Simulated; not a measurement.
# 1T-MnS2 monolayer in a perpendicular field, part 2 of 2

Aim: how the 1T-MnS2 monolayer screens a field along its normal, and what the field does to its bands. A positive field points along +c.

Plane-wave DFT, PBE-D3(BJ), built-in PAW.

So far. Step 2 (Relaxing the slab): The lattice constant a goes from 3.326 to 3.284 Å.

### 3. Single point, field 0

A sawtooth potential applies the field, turning back in the middle of the vacuum. With the dipole correction the typed value is the field outside the slab. The induced dipole is small, so the SCF threshold is tight.

The cell differs from the one that the last finished run ended in (c 36.208 → 20.681 Å).

input.yaml

```yaml
crystal:
  lattice:
    - [3.2839158362, 0.0, 0.0]
    - [-1.6419579181, 2.843954538, 0.0]
    - [0.0, 0.0, 20.6807858737]
  atoms:
    - { symbol: S, position: [0.6666666667, 0.3333333333, 0.435186557], spin: -0.01 }
    - { symbol: Mn, position: [0.0, 0.0, 0.5], spin: 2.66 }
    - { symbol: S, position: [0.3333333333, 0.6666666667, 0.564813443], spin: -0.01 }
magnetization:
  spin_polarized: true
kpoints:
  mp_grid: { grid: [18, 18, 1] }
  band_path:
    path: [[0, 0, 0], [0.5, 0, 0], [0.33333333, 0.33333333, 0], [0, 0, 0]]
    npoints: 16
hamiltonian:
  xc: pbe
  dispersion: d3bj
scf:
  occupations: { method: fermi_dirac, width: 0.02585 }
  convergence: { dr2_threshold: 1.0e-10 }
efield:
  axis: 3
  dipole_correction: true
  ramp_position: 0.97
  ramp_width: 0.06
  amplitude: 0
output:
  dos: { projected: true, e_range: [-6, 5] }
  write_potential: true
  write_density: true
  volumetric_format: npy
  elf: true
```

Launch:

```console
$ dft run input.yaml --threads 2 --pin off --max-ram 3072MiB --backend cpu --events-out ev --progress --plain --runs-dir out
```

Numbers of over 12 decimals in the logs are rounded to 6 here.

The program printed:

```text
[...]
Crystal: 3 atoms, lattice volume = 193.144 Å³
Basis set: ecut = 420 eV, 3837 PW (Γ)
Bands: 19, of which v1, the nominal top of the filled ones, is band 14 counted from 1 (13 counted from 0)
Symmetry: 6 space group operations
k-points: 37 of 324 (time reversal used)
[...]
Starting moments: Σ|m| = 2.68 μB on 3 of 3 sites
[...]
SCF iter   1: F=—  HF=-5704.047916 eV  |F-HF|=—  |Δ(HF+E_count)|=         —  Δρ=2.02e-2 (↑1.48e-2 ↓2.02e-2)  dr2=1.10e0  dr2_m=2.95e-1  M=2.849 μB ∫|m|=3.004 μB  β_m=1.00  ethr=3.10e-3  p=0.000 e·Å  D=2.82e-14 V/Å  ΔV_dip=-0.00 eV  dr2_dipole=1.94e-10  V_vac-E_F(+/−)=5.77/5.77 eV  ⟨swp⟩=10.9  Hψ=10111  notcnv=0
[...]
efield: sawtooth ramp at fractional position 0.9700 (set: `efield.ramp_position`, or a place that a band, a saddle search or an elastic batch's reference lends), width 0.0600; the density the first Hamiltonian is built on has a dipole p = 0.000 e·Å; the dipole correction subtracts the counter field D = 2.82e-14 V/Å, which shifts the + side's vacuum level by -0.00 eV against the − side's; the planar-averaged density in the ramp window peaks in size at 1.4e-8 e/Å³
[...]
SCF iter   2: F=—  HF=-5704.492299 eV  |F-HF|=—  |Δ(HF+E_count)|=   4.44e-1  Δρ=7.29e-3 (↑5.98e-3 ↓7.29e-3)  dr2=2.26e-1  dr2_m=5.99e-3  M=2.852 μB ∫|m|=3.063 μB  β_m=0.37  ethr=3.10e-3  p=0.000 e·Å  D=1.19e-6 V/Å  ΔV_dip=-0.00 eV  dr2_dipole=7.24e-11  V_vac-E_F(+/−)=5.35/5.35 eV  ⟨swp⟩=3.1  Hψ=3144  notcnv=0  defer=72
density mixer auto → msr1: a metal under ldos (density of states about μ 0.73 of a free-electron gas's, 12 screened modes)
SCF iter   3: F=—  HF=-5705.058654 eV  |F-HF|=—  |Δ(HF+E_count)|=   5.66e-1  Δρ=3.79e-3 (↑3.79e-3 ↓3.51e-3)  dr2=4.35e-2  dr2_m=9.56e-3  M=2.862 μB ∫|m|=3.074 μB  β_m=0.64  ethr=8.39e-4  p=-0.000 e·Å  D=-1.44e-6 V/Å  ΔV_dip=0.00 eV  dr2_dipole=4.18e-11  V_vac-E_F(+/−)=5.35/5.35 eV  ⟨swp⟩=2.7  Hψ=2312  notcnv=0  defer=72
[...]
SCF iter  11: F=-5705.310593 eV  HF=-5705.310593 eV  |F-HF|=1.27e-11  |Δ(HF+E_count)|=  4.46e-11  Δρ=8.86e-8 (↑3.34e-8 ↓8.86e-8)  dr2=1.91e-11  dr2_m=4.69e-12  M=2.877 μB ∫|m|=3.051 μB  ethr=1.00e-12  p=-0.000 e·Å  D=-2.20e-8 V/Å  ΔV_dip=0.00 eV  dr2_dipole=5.55e-15  V_vac-E_F(+/−)=5.67/5.67 eV  ⟨swp⟩=5.9  Hψ=5558  notcnv=0
SCF 1 converged in 11 iterations: F = -5705.310593 eV  dr2 = 1.91e-11
[...]
NSCF: frozen V_eff on 49 k-points
efield: sawtooth ramp at fractional position 0.9700 (kept from the solve that this one continues, or follows in the run), width 0.0600; the density the first Hamiltonian is built on has a dipole p = -0.000 e·Å; the dipole correction subtracts the counter field D = -2.20e-8 V/Å, which shifts the + side's vacuum level by +0.00 eV against the − side's; the planar-averaged density in the ramp window peaks in size at 1.1e-7 e/Å³
SCF converged after 11 iterations
Magnetization: 2.8771 μB (14.9385 up, 12.0615 down)
Absolute magnetization: 3.0506 μB (∫|ρ↑−ρ↓|, with the PAW one-centre terms)
[...]
Per-site moments (μB) at R_I (Å): [(-0.011326, 0.957796), (2.660840, 0.957796), (-0.011326, 0.957796)]
Free energy (F): -5705.310593 eV
[...]
Internal energy: -5705.307981 eV  (E = F + TS)
E sigma→0 (E₀):  -5705.309287 eV
Entropy (-TS):   -0.002612 eV (-0.871 meV/atom)
Fermi energy:    -1.804139 eV
Dipole field:    D = 0.000000 V/Å  (p = 0.000000 e·Å, saw-weighted, corrected)
Work function:   Φ+ = 5.6706 eV   Φ− = 5.6706 eV
Levels:          The Fermi level and band energies are counted from a zero that moves with the ramp; work functions are not
[...]
--- Band table (eV; the first three rows and the last of 74) ---
  k-point 0 ↑: bands = [... 10 lower, -4.4576, -3.5519, -3.2958, -1.6901, -1.6901, 0.4005, 0.4005, 3.2330, ... 1 higher]
  k-point 1 ↑: bands = [... 10 lower, -4.4867, -3.5861, -3.2219, -1.8239, -1.7074, 0.2072, 0.3610, 3.2991, ... 1 higher]
  k-point 2 ↑: bands = [... 10 lower, -4.5635, -3.6915, -3.0449, -2.1360, -1.7707, -0.2439, 0.2655, 3.4851, ... 1 higher]
  k-point 36 ↓: bands = [... 10 lower, -4.3895, -4.3895, -1.0208, -0.5532, -0.5532, 0.3774, 0.3774, 5.4043, ... 1 higher]
```

It took 67 s on 2 threads of Intel Xeon at 2.50GHz (Skylake/Cascade Lake), shared host; peak memory 0.64 GiB; 97 s of CPU time.

The column dr2 measures how far the density is from self-consistency, as an energy; F and HF (Harris–Foulkes) agree once it is small.

Numbers from this step:

* energy at zero smearing: -5705.3093 eV
* site moments: -0.01133, 2.661, -0.01133 μB
* work function, upper face: 5.671 eV
* dipole along the normal: 8.54e-8 e·Å

Running mean over a fixed 2.7 Å (it still follows the layers) of the planar mean; the ramp of the sawtooth is left out. Table of electron's electrostatic potential energy less the Fermi level by z:

```csv
z (Å),electron's electrostatic potential energy less the Fermi level (eV)
2.87,5.67
3.30,5.67
3.73,5.67
4.02,5.67
4.45,5.67
4.88,5.67
5.31,5.67
5.74,5.66
6.03,5.63
6.46,5.53
6.89,5.12
7.32,3.80
7.76,1.82
8.19,-0.242
8.47,-1.59
8.90,-3.98
9.34,-6.37
9.77,-7.84
10.20,-8.27
10.48,-8.27
10.91,-7.84
11.35,-6.37
11.78,-3.98
12.21,-1.59
12.49,-0.242
12.93,1.82
13.36,3.80
13.79,5.12
14.22,5.53
14.65,5.63
14.94,5.66
15.37,5.67
15.80,5.67
16.23,5.67
16.66,5.67
16.95,5.67
17.38,5.67
17.81,5.67
```

The density of states has structure finer than the step of the table below, so its rows give means over 0.2 eV, whole bins alone (the curve runs from -6 to 1.99 eV). Peaks (eV: height): total -4.70: 11.0, -4.04: 11.8, -3.02: 7.91, -2.22: 6.33, 1.11: 9.36, 1.25: 7.90, 1.42: 13.1; up -4.87: 3.46, -4.04: 11.4, -3.90: 5.06, -2.22: 5.08, -2.06: 3.51, -1.07: 3.03, 1.64: 3.67; down -4.70: 9.36, -3.02: 6.54, -0.98: 3.70, 0.40: 2.90, 1.11: 8.07, 1.25: 6.94, 1.42: 12.1.

Density of states against energy, zero at the Fermi level; means over each step; values in states/eV a cell:

```csv
energy (eV),total,up,down
-5.8,0.919,0.551,0.369
-5.6,1.23,0.758,0.472
-5.4,1.48,0.970,0.511
-5.2,2.14,1.54,0.607
-5.0,2.83,2.02,0.801
-4.8,3.90,2.06,1.85
-4.6,3.36,1.05,2.31
-4.4,1.96,0.584,1.37
-4.2,3.49,2.21,1.28
-4.0,4.21,3.80,0.408
-3.8,2.54,2.14,0.399
-3.6,2.01,1.16,0.853
-3.4,2.95,1.41,1.54
-3.2,3.72,1.06,2.66
-3.0,5.41,1.64,3.77
-2.8,2.46,1.54,0.921
-2.6,2.04,0.952,1.09
-2.4,2.51,1.54,0.968
-2.2,4.33,2.98,1.35
-2.0,3.55,2.31,1.24
-1.8,3.06,1.73,1.32
-1.6,2.61,1.64,0.972
-1.4,2.76,1.87,0.896
-1.2,3.00,2.18,0.816
-1.0,2.94,1.70,1.24
-0.8,1.15,0.974,0.180
-0.6,0.924,0.782,0.142
-0.4,0.618,0.512,0.106
-0.2,0.490,0.406,0.0839
0.0,1.14,0.449,0.687
0.2,1.08,0.0201,1.06
0.4,1.84,0,1.84
0.6,1.07,0.00412,1.07
0.8,1.64,0.942,0.698
1.0,4.61,1.67,2.93
1.2,5.17,1.10,4.07
1.4,4.91,1.18,3.73
1.6,2.64,2.64,0
1.8,1.76,1.75,0.0122
```

Projected DOS per atom over height of the atomic layer and energy from the Fermi level. Layers: S Mn S from below.

Values in states/eV, 22 rows by 3 columns, each cell a mean:
```
0.59 0.74 0.59
0.66 2.28 0.66
0.69 3.30 0.69
0.24 0.95 0.24
0.11 1.24 0.11
0.21 0.52 0.21
0.23 0.13 0.23
0.37 0.33 0.37
1.09 0.73 1.09
0.86 0.95 0.86
0.90 1.12 0.90
0.96 2.07 0.96
0.65 0.81 0.65
0.93 2.02 0.93
1.00 1.32 1.00
0.65 0.87 0.65
0.84 1.94 0.84
0.75 0.77 0.75
1.42 0.84 1.42
0.86 0.79 0.86
0.49 0.44 0.49
0.28 0.25 0.28
```
Columns: height of the atomic layer (Å) from 9 to 11.7; rows upwards: energy from the Fermi level (eV) from -5.96 to 1.96.

Projected DOS per atom, spin up over height of the atomic layer and energy from the Fermi level. Layers: S Mn S from below.

Values in states/eV, 22 rows by 3 columns, each cell a mean:
```
0.53 0.52 0.53
0.53 0.64 0.53
0.42 0.54 0.42
0.17 0.24 0.17
0.00 0.00 0.00
0.16 0.02 0.16
0.20 0.09 0.20
0.32 0.26 0.32
0.65 0.63 0.65
0.48 0.80 0.48
0.38 0.93 0.38
0.43 1.88 0.43
0.27 0.56 0.27
0.25 1.09 0.25
0.26 0.67 0.26
0.35 0.64 0.35
0.59 1.78 0.59
0.23 0.53 0.23
0.56 0.55 0.56
0.59 0.65 0.59
0.30 0.34 0.30
0.18 0.19 0.18
```
Columns: height of the atomic layer (Å) from 9 to 11.7; rows upwards: energy from the Fermi level (eV) from -5.96 to 1.96.

Projected DOS per atom, spin down over height of the atomic layer and energy from the Fermi level. Layers: S Mn S from below.

Values in states/eV, 22 rows by 3 columns, each cell a mean:
```
0.07 0.22 0.07
0.13 1.64 0.13
0.27 2.76 0.27
0.07 0.70 0.07
0.11 1.24 0.11
0.04 0.50 0.04
0.03 0.04 0.03
0.05 0.06 0.05
0.43 0.10 0.43
0.38 0.14 0.38
0.52 0.19 0.52
0.53 0.19 0.53
0.38 0.25 0.38
0.68 0.93 0.68
0.74 0.65 0.74
0.30 0.22 0.30
0.24 0.16 0.24
0.52 0.24 0.52
0.86 0.28 0.86
0.27 0.14 0.27
0.19 0.11 0.19
0.11 0.06 0.11
```
Columns: height of the atomic layer (Å) from 9 to 11.7; rows upwards: energy from the Fermi level (eV) from -5.96 to 1.96.

Deep bands are left out, so band numbers here count from the lowest band kept and differ from the log's. The electronic bands at the labelled points (eV, zero at the Fermi level; # counts the bands kept):

```csv
point,up #7,up #8,up #9,up #10,down #5,down #6,down #7,down #8
Γ,-1.49,0.11,0.11,2.20,0.08,0.08,0.12,0.12
halfway,-1.24,-1.02,-0.45,0.89,-1.37,-1.12,0.15,1.18
M,-2.17,-1.80,-1.73,1.71,-2.19,-1.72,-0.12,0.99
halfway,-2.12,-1.68,-1.37,1.09,-2.58,-2.29,0.51,1.07
K,-2.29,-1.41,-1.41,1.06,-2.59,-2.59,0.78,1.25
halfway,-1.47,-1.14,-0.65,1.03,-2.27,-1.16,0.53,1.09
Γ,-1.49,0.11,0.11,2.20,0.08,0.08,0.12,0.12
```

Spin density in the ca plane at fractional y = 0.000, with atoms of Mn within 0.2 Å of it.

Ten even steps from '0' (0.0 e/Å³) to '9' (4.8 e/Å³), each cell a mean:
```
00000000000000000000000363000000000000000000
00000000000000000000000010000000000000000000
00000000000000000000000000000000000000000000
00000000000000000000000000000000000000000000
00000000000000000000000000000000000000000000
00000000000000000000000000000000000000000000
00000000000000000000000000000000000000000000
00000000000000000000000131000000000000000000
00000000000000000000001595100000000000000000
```
Columns run along c (16.0 Å, from fractional 0.08 to 0.85 of the cell), rows up along a (3.3 Å). Atoms in or near the plane, at fractional coordinates: Mn at (0.50, 0.00).

ELF of down spins in the ca plane at fractional y = 0.000, with atoms of Mn within 0.2 Å of it. It is the smooth field of the valence electrons, not physical close to the nuclei.

Ten even steps from '0' (0.00) to '9' (0.90), each cell a mean:
```
00000000000000000001102898201100000000000000
00000000000000000123442343244320000000000000
00000000000000001357775112577653100000000000
00000000000000013578887424788875310000000000
00000000000000013688887424788876310000000000
00000000000000002467886313688764200000000000
00000000000000000135663122366531000000000000
00000000000000000012212686212110000000000000
00000000000000000000103998201000000000000000
```
Columns run along c (16.0 Å, from fractional 0.08 to 0.85 of the cell), rows up along a (3.3 Å). Atoms in or near the plane, at fractional coordinates: Mn at (0.50, 0.00).

Electrostatic potential energy in the ca plane at fractional y = 0.000, with atoms of Mn within 0.2 Å of it. With pseudopotentials it is smooth inside the atoms' cores, unlike the true potential.

Values in eV, 5 rows by 16 columns, each cell a mean:
```
  4   4   4   4   4   4   3  -1 -28 -22   1   3   4   4   4   4
  4   4   4   4   4   4   2  -3  -6  -5  -2   3   4   4   4   4
  4   4   4   4   4   4   2  -6  -2  -3  -5   2   4   4   4   4
  4   4   4   4   4   4   3  -2 -12 -10  -1   3   4   4   4   4
  4   4   4   4   4   4   3  -1 -31 -25   1   3   4   4   4   4
```
Columns run along c (16.0 Å, from fractional 0.08 to 0.85 of the cell; values clipped at the 3rd and 97th percentile), rows up along a (3.3 Å). Atoms in or near the plane, at fractional coordinates: Mn at (0.50, 0.00).

The work function of the upper face is 5.67 eV.

### 4. Single point, field 0.1 V/Å

Changes to input.yaml since step 3:

```diff
@@ -25,7 +25,6 @@
   dipole_correction: true
-  ramp_position: 0.97
-  ramp_width: 0.06
-  amplitude: 0
+  ramp_position: 0.9396
+  ramp_width: 0.1209
+  amplitude: 0.1
 output:
-  dos: { projected: true, e_range: [-6, 5] }
   write_potential: true
@@ -33,2 +32 @@
   volumetric_format: npy
-  elf: true
```

The program printed:

```text
[...]
Crystal: 3 atoms, lattice volume = 193.144 Å³
Basis set: ecut = 420 eV, 3837 PW (Γ)
Bands: 19, of which v1, the nominal top of the filled ones, is band 14 counted from 1 (13 counted from 0)
Symmetry: 6 space group operations
k-points: 37 of 324 (time reversal used)
[...]
Starting moments: Σ|m| = 2.68 μB on 3 of 3 sites
[...]
k-point 1 ↑: bands = [... 10 lower, -4.4872, -3.5869, -3.2221, -1.8244, -1.7079, 0.2067, 0.3605, 3.1503, ... 1 higher]
  k-point 2 ↑: bands = [... 10 lower, -4.5640, -3.6922, -3.0453, -2.1365, -1.7712, -0.2444, 0.2650, 3.3270, ... 1 higher]
  k-point 36 ↓: bands = [... 10 lower, -4.3982, -4.3818, -1.0213, -0.5546, -0.5528, 0.3749, 0.3790, 5.4030, ... 1 higher]
[key lines of the parts left out:]
SCF converged after 12 iterations
Magnetization: 2.8771 μB (14.9386 up, 12.0614 down)
Free energy (F): -5705.311818 eV
Fermi energy:    -1.804624 eV
Dipole field:    D = 0.022961 V/Å  (p = 0.024508 e·Å, saw-weighted, corrected)
```

Wall time 58 s (2 threads); peak memory 0.64 GiB.

The dipole is 0.0245 e·Å.

### 5. Single point, field -0.1 V/Å

Changes to input.yaml since step 4:

```diff
@@ -27,3 +27,3 @@
   ramp_width: 0.1209
-  amplitude: 0.1
+  amplitude: -0.1
 output:
```

The program printed:

```text
[...]
Crystal: 3 atoms, lattice volume = 193.144 Å³
Basis set: ecut = 420 eV, 3837 PW (Γ)
Bands: 19, of which v1, the nominal top of the filled ones, is band 14 counted from 1 (13 counted from 0)
Symmetry: 6 space group operations
k-points: 37 of 324 (time reversal used)
[...]
Starting moments: Σ|m| = 2.68 μB on 3 of 3 sites
[...]
k-point 1 ↑: bands = [... 10 lower, -4.4871, -3.5867, -3.2219, -1.8242, -1.7077, 0.2069, 0.3607, 3.1504, ... 1 higher]
  k-point 2 ↑: bands = [... 10 lower, -4.5638, -3.6920, -3.0451, -2.1363, -1.7711, -0.2442, 0.2652, 3.3271, ... 1 higher]
  k-point 36 ↓: bands = [... 10 lower, -4.3980, -4.3816, -1.0211, -0.5545, -0.5526, 0.3750, 0.3792, 5.4032, ... 1 higher]
[key lines of the parts left out:]
SCF converged after 12 iterations
Magnetization: 2.8771 μB (14.9386 up, 12.0614 down)
Free energy (F): -5705.311818 eV
Fermi energy:    -1.804465 eV
Dipole field:    D = -0.022961 V/Å  (p = -0.024508 e·Å, saw-weighted, corrected)
```

Elapsed: 57 s, on 2 threads; peak memory 0.64 GiB; 98 s of CPU time.

The dipole is -0.0245 e·Å.

### 6. Response, atoms held

This step: plane-wave DFT, PBE-D3(BJ), built-in PAW; response to a field along the normal, atoms held.

The dipoles give the slope, and the difference of two potentials shows where the field is screened.

This step gave:

```yaml
equivalent_conductor_thickness_p_eps_0ae: 4.748 Å
distance_between_the_outer_atoms: 2.681 Å
```

The dipole of the cell by applied field:

```csv
applied field (V/Å),dipole of the cell (e·Å)
-0.1000,-0.0245
0.0000,8.5e-8
0.1000,0.0245
```

The total moment stays at 2.88 μB for applied field from -0.1 to 0.1 V/Å.

Local field over the applied field, running mean. From the potentials at -0.1 and 0.1 V/Å; running mean over 2.5 Å. Local field over applied field against z:

z (Å), local field over applied field and a bar:
```
     4.02      1.000 ##############################
     4.31      0.999 ##############################
     4.74      0.998 ##############################
     5.03      0.997 ##############################
     5.46      0.991 ##############################
     5.74      0.984 ##############################
     6.03      0.970 #############################
     6.46      0.930 ############################
     6.75      0.882 ##########################
     7.04      0.813 ########################
     7.47      0.678 ####################
     7.76      0.578 #################
     8.19      0.421 ############
     8.47      0.318 #########
     8.76      0.225 ######
     9.19      0.119 ###
     9.48      0.072 ##
     9.77      0.043 #
    10.20      0.021 
    10.48      0.021 
    10.91      0.043 #
    11.20      0.072 ##
    11.49      0.119 ###
    11.92      0.225 ######
    12.21      0.318 #########
    12.49      0.421 ############
    12.93      0.578 #################
    13.21      0.678 ####################
    13.64      0.813 ########################
    13.93      0.882 ##########################
    14.22      0.930 ############################
    14.65      0.970 #############################
    14.94      0.984 ##############################
    15.22      0.991 ##############################
    15.65      0.997 ##############################
    15.94      0.998 ##############################
    16.37      0.999 ##############################
    16.66      1.000 ##############################
```

Electrons, planar mean, per unit field. Induced electron density against z:

```csv
z (Å),induced electron density (e/Å³ per V/Å)
4.5,4.1e-6
5.0,1.3e-5
5.5,4.2e-5
6.0,1.3e-4
6.5,3.7e-4
7.0,9.8e-4
7.5,0.00229
8.0,0.00364
8.5,0.00230
9.0,9.8e-4
9.5,3.9e-4
10.0,-5.4e-4
10.5,1.7e-4
11.0,2.3e-4
11.5,-0.00102
12.0,-0.00146
12.5,-0.00358
13.0,-0.00290
13.5,-0.00136
14.0,-5.3e-4
14.5,-1.9e-4
15.0,-6.4e-5
15.5,-2.0e-5
16.0,-6.3e-6
16.5,-1.9e-6
```

By hand: between -0.1 and 0.1 V/Å the dipole changes by 0.04902 e·Å, a slope of 0.2451 e·Å²/V. A perfect conductor of thickness t has p = ε₀AEt, so t = 180.95 × 0.2451 / 9.339 = 4.75 Å (e/ε₀ = 180.95 V·Å, A in Å²).

The induced dipole is that of a conductor 4.75 Å thick.

### 7. Results

```yaml
gap_without_field: none
work_function_upper_face: 5.67 eV
equivalent_conductor_thickness_atoms_held: 4.75 Å
```

The induced dipole equals that of a perfect conductor 4.75 Å thick, while the outer atoms lie 2.68 Å apart. There is no gap over 0.03 eV, with or without the field. For an open d or f shell that can be the fault of a semilocal functional without a Hubbard term. The magnetic order is the one reached from the typed start; other orders were not compared.

[Logs are printed without paths, hosts, clocks, repeated set-up lines and the standing remarks that a program may print on its own settings, such as how far it seeks lower states.]

[Hosts, paths, dates, database ids (printed as entryN), source tags and the programs' standing remarks are cut or masked in the printed files.]

[Maps of the electrostatic potential energy from the program leave out the sawtooth potential of an applied field or a dipole correction, so their vacuum need not be flat; planar profiles and work functions include it.]

[The density of states shown here was stored with 400 of the rows of the run's finer table, so its peaks can read low, often by over a quarter, or be missed, and its means over a window can be off by a tenth or more.]
